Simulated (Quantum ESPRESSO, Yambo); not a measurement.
# SnS (puckered monolayer (GeS type)): G0W0 with Yambo, start to end, part 3 of 3

Aim: the G0W0 gap of SnS (puckered monolayer (GeS type)) on PBE, step by step.

Quantum ESPRESSO 7.5 and Yambo 5.3.0; PBE and many-body steps on it, plane waves. Known limits of the many-body steps: not at the basis limit; no spin-orbit coupling.

So far. Step 3 (Bands along the symmetry lines): The gap is 1.498 eV, −0.029 eV from the run before at this level. Step 4 (Empty states on the mesh, 6×6×1 mesh, 97 bands): On this mesh the gap is 1.836 eV. The earlier step found 1.527 eV, so this mesh misses an edge.

### Step 6. Screening and self-energy, 6×6×1 mesh, 97 bands, screening to 88.4 eV

Now the one-shot GW correction: screening in the RPA, then the self-energy of the levels asked for.

This step: G0W0 on PBE, plane waves, norm-conserving pseudopotentials.

File gw1.in:

```
HF_and_locXC
gw0
dyson
ppa
em1d
rim_cut
rim_w
RandQpts= 3000000
RandGvec= 100 RL
CUTGeo= "slab z"
RandGvecW= 9 RL
EXXRLvcs= 84 Ry
VXCRLvcs= 336 Ry
Chimod= "HARTREE"
% BndsRnXp
 1 | 97 |
%
NGsBlkXp= 6.5 Ry
% LongDrXp
 1 | 1 | 0 |
%
% GbndRnge
 1 | 97 |
%
DysSolver= "n"
ExtendOut
PPAPntXp= 27.21138 eV
% QPkrange
 9 | 9 | 27 | 30 |
 1 | 1 | 27 | 30 |
%
```

The run is started by

```
$ OMP_NUM_THREADS=2 mpirun -n 2 yambo -F gw1.in -J gw1 -C gw1 > gw1.log
```

Log:

```text
 Yambo, version 5.3.0

 [02] CORE Variables Setup
 =========================

  [... cell, symmetries and grids as in the set-up ...]

  [02.05] Energies & Occupations
  ==============================

  [X] === General ===
  [X] Electronic Temperature                        :  0.000000  0.000000 [eV K]
  [X] Bosonic    Temperature                        :  0.000000  0.000000 [eV K]
  [X] Finite Temperature mode                       : no
  [X] El. density                                   :  0.22811E+24 [cm-3]
  [X] Fermi Level                                   :  0.716588 [eV]

  [X] === Gaps and Widths ===
  [X] Conduction Band Min                           :  1.835510 [eV]
  [X] Valence Band Max                              :  0.000000 [eV]
  [X] Filled Bands                                  :  28
  [X] Empty Bands                                   :   29   97
  [X] Direct Gap                                    :  1.902197 [eV]
  [X] Direct Gap localized at k                     :  1
  [X] Indirect Gap                                  :  1.835510 [eV]
  [X] Indirect Gap between kpts                     :   9   1
  [X] Last valence band width                       :  1.374290 [eV]
  [X] 1st conduction band width                     :  1.935384 [eV]

 [03] Transferred momenta grid and indexing
 ==========================================

 IBZ Q-points                                      :  16
 BZ  Q-points                                      :   36

 K/Q-points units:
 rlu = crystal or reduced units; cc = cartesian coordinates; iku = interal k-units

 Q [ 1]         [rlu]:  0.000000  0.000000  0.000000
 Q [ 2]         [rlu]:  0.000000  0.166667  0.000000
 Q [ 3]         [rlu]:  0.000000  0.333333  0.000000
 Q [ 4]         [rlu]:  0.000000 -0.500000  0.000000
 Q [ 5]         [rlu]:  0.166667  0.000000  0.000000
 Q [ 6]         [rlu]:  0.166667  0.166667  0.000000
 Q [ 7]         [rlu]:  0.166667  0.333333  0.000000
 Q [ 8]         [rlu]:  0.166667 -0.500000  0.000000
 Q [ 9]         [rlu]:  0.333333  0.000000  0.000000
 Q [10]         [rlu]:  0.333333  0.166667  0.000000
     [... 4 further rows ...]
 Q [15]         [rlu]: -0.500000  0.333333  0.000000
 Q [16]         [rlu]: -0.500000 -0.500000  0.000000

 [04] Coloumb potential Random Integration (RIM)
 ===============================================

 Performing RIM of v_slab

  [04.01] RIM initialization
  ==========================

  * Diagonal components only detected *

  8 x (sBL volume)        :  0.033273 [a.u.]
  sBZ random points       :  3000000
  Points outside the sBZ  :  24001885
  RL volume               :  0.149729 [a.u.]
  Integrated volume       :  0.149717 [a.u.]

  [04.02] RIM integrals
  =====================

  Gamma point sphere radius             :  0.033390 [a.u.]
  Points outside the sphere             :  2398768
  [Int_sBZ(q=0) 1/q^2]*(Vol_sBZ)^(-1/3) =:  7.269982
                                 should be <:  7.795600

  Summary of Coulomb integrals for non-metallic bands |Q|[au] RIM/Bare

  Q [1] 0.100000E-4 0.932575 * Q [5] 0.129060 0.882210
  Q [2] 0.135694 0.914969 * Q [6] 0.187268 0.978212
  Q [9] 0.258120 0.997372 * Q [3] 0.271387 1.007530
  Q [10] 0.291614 1.007132 * Q [7] 0.300512 1.011524
  Q [11] 0.374535 1.012979 * Q [13] 0.387179 1.010185
  Q [4] 0.407081 1.013953 * Q [14] 0.410269 1.010761
  Q [8] 0.427049 1.013397 * Q [15] 0.472820 1.010462
  Q [12] 0.482017 1.011480 * Q [16] 0.561803 1.008847
  Non-periodic chartesian directions : none
  Optical renormalization            :  26.45617 [au]
  Polarizability dimension           : length

 [05] Coloumb potential CutOffslab
 =================================

 Cut directionsZ
 Slab Cutoff:Z
 Symmetry test passed : yes

 [06] Dipoles
 ============

  [06.01] Setup: observables and procedures
  =========================================

  [WARNING] [x,Vnl] slows the Dipoles computation. To neglect it rename the ns.kb_pp file

 [07] Dynamic Dielectric Matrix (PPA)
 ====================================

 [WR./gw1//ndb.pp]---------------------------------------------------------------
  Brillouin Zone Q/K grids (IBZ/BZ)                :   16   36   16   36
  RL vectors                                       :  25547 [WF]
  Coulomb cutoff potential                         : slab z
  Electronic Temperature                           :  0.000000 [K]
  Bosonic    Temperature                           :  0.000000 [K]
  PPA    diel. fun.  energies                      : Perdew, Burke & Ernzerhof(X)+Perdew, Burke & Ernzerhof(C)
  wavefunctions                                    : Perdew, Burke & Ernzerhof(X)+Perdew, Burke & Ernzerhof(C)
  Global Gauge                                     : length
  X matrix size                                    :   401
  X band range                                     :    1   97
  X e/h energy range                               : -1.000000 -1.000000 [eV]
  X Time ordering                                  : R
  X Hxc Kernel                                     : HARTREE
  X Drude frequency                                :  0.000000  0.000000
  X poles                                          :  100.0000 [o/o]
  RL vectors in the sum                            :  25547
  [r,Vnl] included                                 : yes
  Field direction                                  :  0.707107E-5  0.707107E-5   0.00000
  BZ energy Double Grid                            : no
  BZ energy DbGd points                            : 0
  BZ Q point size factor                           : -1.000000
  X Optical Averaged directions                    : none

 [08] Local Exchange-Correlation + Non-Local Fock
 ================================================

 [VXC] Plane waves :  172389
 [EXS] Plane waves :  21553

 QP @ state[ 1 ] K range:  1  1
 QP @ state[ 1 ] b range:  27  30
 QP @ state[ 2 ] K range:   9   9
 QP @ state[ 2 ] b range:  27  30

 [xc] Functional : Perdew, Burke & Ernzerhof(X)+Perdew, Burke & Ernzerhof(C)
 [xc] LIBXC used to calculate xc functional
  PP Number of Atomic Species                      :  2
  NLCC RL compoments                               :  172389
  PP Number of Atomic Species                      :  2
  NLCC RL compoments                               :  172389

 [xc] E_xc :  -40.07886 [Ha]
      E_xc :  -80.15772 [Ry]

  Local XC kind (lXC) : Perdew, Burke & Ernzerhof(X)+Perdew, Burke & Ernzerhof(C)
  Non-Local XC kind (nlXC) : Hartree-Fock

  Corrections @ K [1] :  [eV]
 <27|nlXC|27> = -15.18908  0.18133E-17 <27|lXC|27> = -12.22204  0.000000
 <28|nlXC|28> = -15.28274 -0.17359E-16 <28|lXC|28> = -13.08496 -0.18882E-15
 <29|nlXC|29> = -4.838763 -0.32808E-17 <29|lXC|29> = -8.154517  0.000000
 <30|nlXC|30> = -5.536896  0.16771E-17 <30|lXC|30> = -9.624894  0.94408E-16

  Corrections @ K [9] :  [eV]
 <27|nlXC|27> = -13.88706 -0.62537E-18 <27|lXC|27> = -12.02997 -0.70806E-16
 <28|nlXC|28> = -14.64507 -0.68534E-17 <28|lXC|28> = -13.06476 -0.94408E-16
 <29|nlXC|29> = -6.832834  0.28539E-17 <29|lXC|29> = -10.31227  0.11801E-16
 <30|nlXC|30> = -5.467558  0.43868E-19 <30|lXC|30> = -9.072632  0.000000

 [09] Dyson equation: Newton solver
 ==================================

  [09.01] RIM-W interpolation
  ===========================

  [WARNING] RIM-W works only for 2D semiconductors with slab cutoff
  Found compatible q grid: 2D
  q_min[ 1 ]:  0.166667  0.000000  0.000000 [rlu]
   0.166667  0.000000  0.000000 [iku]
  q_min[ 2 ]:  0.000000  0.166667  0.000000 [rlu]
   0.000000  0.166667  0.000000 [iku]
  G-vectors :   9
  G-vectors loaded:   95
  Number of interpolated frequencies:  2

  Evaluating coefficients q = 0
  Evaluating coefficients q = 0

  [09.02] RIM-W integrals
  =======================

  8 x (sBL volume)        :  0.033273 [a.u.]
  sBZ random points       :  3000000
  Points outside the sBZ  :  24001885
  RL volume               :  0.149729 [a.u.]
  Integrated volume       :  0.149717 [a.u.]

  [09.03] RIM integrals
  =====================

  Comparison between head Wc = W - v averages: < Wc > [au] RIM-W/RIM

   < -Wc [Q = 1] > 0.299125E-1 0.357378E-4 * < -Wc [Q = 2] > 0.006628 0.006546
   < -Wc [Q = 3] > 0.001434 0.001415 * < -Wc [Q = 4] > 0.514493E-3 0.509478E-3
   < -Wc [Q = 5] > 0.007081 0.007024 * < -Wc [Q = 6] > 0.003331 0.003198
   < -Wc [Q = 7] > 0.001085 0.001067 * < -Wc [Q = 8] > 0.445646E-3 0.441576E-3
   < -Wc [Q = 9] > 0.001594 0.001577 * < -Wc [Q = 10] > 0.001157 0.001138
   < -Wc [Q = 11] > 0.591722E-3 0.579773E-3 * < -Wc [Q = 12] > 0.307238E-3 0.304063E-3
   < -Wc [Q = 13] > 0.579636E-3 0.574616E-3 * < -Wc [Q = 14] > 0.490035E-3 0.485816E-3
   < -Wc [Q = 15] > 0.321418E-3 0.317973E-3 * < -Wc [Q = 16] > 0.193480E-3 0.190828E-3

  Comparison between head Wc = W - v averages: < Wc > [au] RIM-W/RIM

   < -Wc [G = 1,G`=0] > 0.299125E-1 0.357378E-4 * < -Wc [G = 2,G`=0] >-0.929903E-3  0.00000
   < -Wc [G = 3,G`=0] >-0.929905E-3  0.00000 * < -Wc [G = 4,G`=0] >-0.281553E-4  0.00000
   < -Wc [G = 5,G`=0] >-0.281550E-4  0.00000 * < -Wc [G = 6,G`=0] > 0.877544E-4  0.00000
   < -Wc [G = 7,G`=0] > 0.877522E-4  0.00000 * < -Wc [G = 8,G`=0] >-0.255971E-8  0.00000
   < -Wc [G = 9,G`=0] >-0.171260E-8  0.00000

 [10] G0W0 (W PPA)
 =================

 [  GW  ] Bands range     :    1   97
 [GW/PPA] G damping       :  0.100000 [eV]

 QP @ state[ 1 ] K range:  1  1
 QP @ state[ 1 ] b range:  27  30
 QP @ state[ 2 ] K range:   9   9
 QP @ state[ 2 ] b range:  27  30

  Sc/G bands                                       :    1   97
  Sc/G damping                                     :  0.100000 ev
  Sc bands terminator                              : no
  Sx RL components                                 :  21553

  QP @ state[ 1 ] K range                          :  1  1
  QP @ state[ 1 ] b range                          :  27  30
  QP @ state[ 2 ] K range                          :   9   9
  QP @ state[ 2 ] b range                          :  27  30
  GF energies kind                                 : Perdew, Burke & Ernzerhof(X)+Perdew, Burke & Ernzerhof(C)
  GF WF`s kind                                     : Perdew, Burke & Ernzerhof(X)+Perdew, Burke & Ernzerhof(C)
  Xs energies kind                                 : Perdew, Burke & Ernzerhof(X)+Perdew, Burke & Ernzerhof(C)
  Xs WF`s kind                                     : Perdew, Burke & Ernzerhof(X)+Perdew, Burke & Ernzerhof(C)

 [14] Game Over & Game summary
```

This step gave:

- G0W0 gap on the points computed: 2.635 eV
- starting gap on the mesh: 1.836 eV
- k of the valence top: 0.3333, 0, 0
- k of the conduction bottom: 0, 0, 0
- least direct G0W0 gap on the computed points: 2.832 eV
- Z at the valence top: 0.7463
- Z at the conduction bottom: 0.7841

The gap on the mesh goes from 1.84 eV to 2.63 eV, a correction of +0.80 eV. The start differs from the 1.53 eV found before because the two sample other k points.

Limits: finite bands, cutoff and mesh; no spin-orbit coupling. v1 is the top filled band, c1 the lowest empty one. The levels before and after the correction (eV, zero at the valence-band top of each column):

```
           conduction bottom  valence top
Kohn-Sham               1.84         0.00
     G0W0               2.63         0.00
```

```
                    level  energy (eV)
Kohn-Sham            Γ v2       -1.583
Kohn-Sham            Γ v1       -0.067
Kohn-Sham            Γ c1        1.836
Kohn-Sham            Γ c2        3.586
Kohn-Sham  (0.333 0 0) v2       -0.600
Kohn-Sham  (0.333 0 0) v1        0.000
Kohn-Sham  (0.333 0 0) c1        1.905
Kohn-Sham  (0.333 0 0) c2        2.678
     G0W0            Γ v2       -1.830
     G0W0            Γ v1       -0.197
     G0W0            Γ c1        2.635
     G0W0            Γ c2        4.510
     G0W0  (0.333 0 0) v2       -0.786
     G0W0  (0.333 0 0) v1        0.000
     G0W0  (0.333 0 0) c1        2.845
     G0W0  (0.333 0 0) c2        3.616
```

### Step 7. Where the time went

Times are wall times on the hardware named with each run, good to a factor of about two.

| step | time | memory (GiB) |
| --- | --- | --- |
| ground state | 67 s | 1.0 |
| bands along the symmetry lines | 21 s | 0.69 |
| empty states on the mesh | 60 s | 1.1 |

### Step 8. Results

```
PBE gap                              : 1.50 eV, indirect
G0W0 gap on the mesh                 : 2.63 eV
G0W0 gap over the zone (rigid shift) : 2.30 eV
GW settings                          : 6×6×1 mesh, 97 bands, screening to 88.4 eV, Godby-Needs plasmon pole
known limits                         : not at the basis limit; no spin-orbit coupling
```

In words: G0W0 moves the gap on the mesh from 1.84 eV to 2.63 eV (+0.80 eV), with Z of 0.75 and 0.78 at the edges. The mesh misses the band edges by 0.34 eV in all; a rigid shift gives 2.30 eV for the zone. Only 2 of the mesh's irreducible points were corrected, so a valley elsewhere could overtake. The dearest step here is «screening and self-energy». Against experiment, by G0W0@PBE: the direct gap of 2.83 eV lies +0.88 eV from the measured 1.95 eV (exciton, 300 K, on SiO2, 2022). An exciton line or allowed optical edge lies below the quasiparticle gap by the binding energy; a forbidden edge can push the onset above it. The computed sheet is free-standing; a substrate or cover screens it further and lowers both gap and binding, while the exciton line moves little. The calculation has static nuclei and no excitons; a measured gap holds zero-point and thermal motion, which mostly lowers it. A miss this large is more than these effects usually give: the weak screening of a free sheet binds excitons tightly, and optical edges lie far under the quasiparticle gap. Bands and cutoff are finite, so the gap is not at the basis limit. The miss can reach some tenths of an eV and take either sign; the mesh is an error of its own. In the G0W0 run levels were corrected at 2 k points alone, so a gap called «on the mesh» is the least over those, and an edge elsewhere would be missed. A denser mesh or path gives a starting gap of 1.50 eV: the GW mesh misses a band edge, so its gaps are not the fundamental one. The many-body steps are scalar-relativistic: spin-orbit coupling is not in them.

[Paths, hosts, dates, memory and timing lines, banners, echoed tables and standing remarks are left out of the program output.]

[Logs are printed without paths, hosts, clocks, repeated set-up lines and the standing remarks that a program may print on its own settings, such as how far it seeks lower states.]

[Runs of the session that timed out or met a known fault of the program may be left out.]

[Hosts, paths, dates, database ids (printed as entryN), source tags and the programs' standing remarks are cut or masked in the printed files.]
